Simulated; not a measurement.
# Te2Pd (1T monolayer): the G0W0 gap against the k mesh

Wanted: mesh convergence of the gap correction in Te2Pd (1T monolayer).

Program: an electronic-structure code. Level of theory: G0W0 on PBEsol, plane waves, PAW. Results are calculated unless marked as measured.

This is a report of a sequence of runs, with most program output left out.

## Step 1: The starting structure

The cell holds 3 atoms: 1 Pd and 2 Te. Its edges and angles: a = 3.971 Å, b = 3.971 Å, c = 28.600 Å, α = 90.0°, β = 90.0°, γ = 120.0°. Vacuum lies along c.

The structure was relaxed with PBEsol. The runs that relaxed it are not among those shown. Spin-orbit coupling is left out unless a step names it. The default PAW set here is soft_2. Its files were made with PBE. The Coulomb interaction is cut off across the vacuum.

## Step 2: The 3×3×1 mesh

G0W0 replaces the xc potential by the self-energy, built once from these orbitals. Only a window of levels is corrected, while the sums run over the empty bands that the input names.

File input.yaml:

```yaml
crystal:
  lattice:
    - [3.9710432562, 0.0, 0.0]
    - [-1.9855216281, 3.4390243394, 0.0]
    - [0.0, 0.0, 28.6]
  atoms:
    - { symbol: Pd, position: [0.0, 0.0, 0.5] }
    - { symbol: Te, position: [0.3333333333, 0.6666666667, 0.5475690904] }
    - { symbol: Te, position: [0.6666666667, 0.3333333333, 0.4524309096] }
  periodic: [true, true, false]
kpoints:
  mp_grid: { grid: [3, 3, 1] }
hamiltonian:
  xc: pbesol
scf:
  occupations: { method: fixed }
gw:
  n_empty_bands: 241
  ecut_chi: 42.0
  qp_bands: [v2, c2]
  qp_kpoints: band_edges
  screening: { model: contour_deformation }
```

Launch:

```bash
> dft run input.yaml --threads 4 --pin off --max-ram 13824MiB --backend cpu --events-out ev --progress --plain --runs-dir out
```

It took 14 s on 4 threads of Arm Neoverse V1, shared host; peak memory 1.2 GiB.

This step gave:

```
bands summed                                 : 266
plane waves in the screening matrix          : 235
q-points in the mesh                         : 9
G0W0 gap on the mesh                         : 1.138 eV
k of the valence top                         : 0, 0, 0
k of the conduction bottom                   : 0.3333, 0.3333, 0
starting gap on the mesh                     : 0.5431 eV
Z at the valence top                         : 0.7135
Z at the conduction bottom                   : 0.7038
least direct G0W0 gap on the computed points : 2.508 eV
```

The gap on the mesh goes from 0.54 eV to 1.14 eV, a correction of +0.60 eV. Between the two edge states, bare exchange in place of the xc potential would open the gap by 4.05 eV, and correlation takes back 3.46 eV.

## Step 3: The 6×6×1 mesh

Only the mesh changes. It samples the long-range screening, which converges on its own terms.

Edit input.yaml of step 2 so:

```diff
@@ -11,3 +11,3 @@
 kpoints:
-  mp_grid: { grid: [3, 3, 1] }
+  mp_grid: { grid: [6, 6, 1] }
 hamiltonian:
```

Wall time 56 s (4 threads); peak memory 1.7 GiB.

This step gave:

```yaml
bands_summed: 266
plane_waves_in_the_screening_matrix: 235
q_points_in_the_mesh: 36
g0w0_gap_on_the_mesh: 0.7945 eV
k_of_the_valence_top: 0, 0, 0
k_of_the_conduction_bottom: 0, 0.1667, 0
starting_gap_on_the_mesh: 0.4718 eV
z_at_the_valence_top: 0.6604
z_at_the_conduction_bottom: 0.6602
least_direct_g0w0_gap_on_the_computed_points: 1.247 eV
```

Against the run with 3×3×1 mesh, 241 empty bands, screening to 42 eV, the gap moves by −0.34 eV, while the start moved by −0.07 eV. A band edge is found at another k point on this mesh.

## Step 4: The 9×9×1 mesh

Edit input.yaml of step 3 so:

```diff
@@ -11,3 +11,3 @@
 kpoints:
-  mp_grid: { grid: [6, 6, 1] }
+  mp_grid: { grid: [9, 9, 1] }
 hamiltonian:
```

The job ended after 3.5 min (4 threads; peak memory 1.7 GiB; 13 min of CPU time).

Numbers from this step:

| Item | Value |
| --- | --- |
| bands summed | 266 |
| plane waves in the screening matrix | 235 |
| G0W0 gap on the mesh | 0.5490 eV |
| k of the valence top | 0, 0, 0 |
| k of the conduction bottom | 0, 0.2222, 0 |
| starting gap on the mesh | 0.2342 eV |
| least direct G0W0 gap on the computed points | 1.044 eV |

Against the run with 6×6×1 mesh, 241 empty bands, screening to 42 eV, the gap moves by −0.25 eV, while the start moved by −0.24 eV. A band edge is found at another k point on this mesh.

## Step 5: The meshes together

Times are wall times on 4 threads of Arm Neoverse V1, shared host, good to a factor of about two.

```tsv
mesh	points	irreducible	start (eV)	G0W0 (eV)	shift (eV)	mean of 1 + 4πα/V (set by the cell height)	time
3×3×1	9	3	0.543	1.138	+0.595	2.82	14 s
6×6×1	36	7	0.472	0.794	+0.323	8.63	56 s
9×9×1	81	12	0.234	0.549	+0.315	7.39	3.5 min
```

## Step 6: What came out

```
3×3×1    : 1.138 eV (shift +0.595)
6×6×1    : 0.794 eV (shift +0.323)
9×9×1    : 0.549 eV (shift +0.315)
settings : PBEsol start, 241 empty bands, 42 eV
```

What this shows: The shift is +0.60 eV on 3×3×1 and +0.31 eV on 9×9×1. On 9×9×1 the edges lie at Γ and (0.000, 0.222, 0.000), on 6×6×1 at Γ and (0.000, 0.167, 0.000), so these two shifts belong to different pairs of states. The mean of 1 + 4πα/V (set by the cell height) ranges from 2.82 to 8.63 and ends at 7.39. The starting gap changes too, by 0.31 eV, since the meshes hold different points and converge the density differently. From 9 to 81 points the time grows 15-fold. Bands and cutoff are modest here, so the values stand off the basis limit. With atoms this heavy and so narrow a gap, spin-orbit coupling can invert the bands. These scalar-relativistic gaps are then model values, not to be set against experiment, and a spin-orbit change taken from DFT can't simply be added. The mesh in the plane is coarse for a sheet; gap and any exciton binding can still move on denser ones. The runs have no spin polarisation. For a closed low-spin shell that is the natural state; where a d or f shell is open it is a constraint, and the gap is then not the crystal's own. With d states at the gap, one-shot GW leans hard on its start.

[Paths, hosts, dates, memory and timing lines, banners, echoed tables and standing remarks are left out of the program output.]

[Logs are printed without paths, hosts, clocks, repeated set-up lines and the standing remarks that a program may print on its own settings, such as how far it seeks lower states.]

[Runs of the session that timed out or met a known fault of the program may be left out.]

[Cells called generated may have been cut or substituted from an entry of the Crystallography Open Database or the Materials Project.]

[Hosts, paths, dates, database ids (printed as entryN), source tags and the programs' standing remarks are cut or masked in the printed files.]
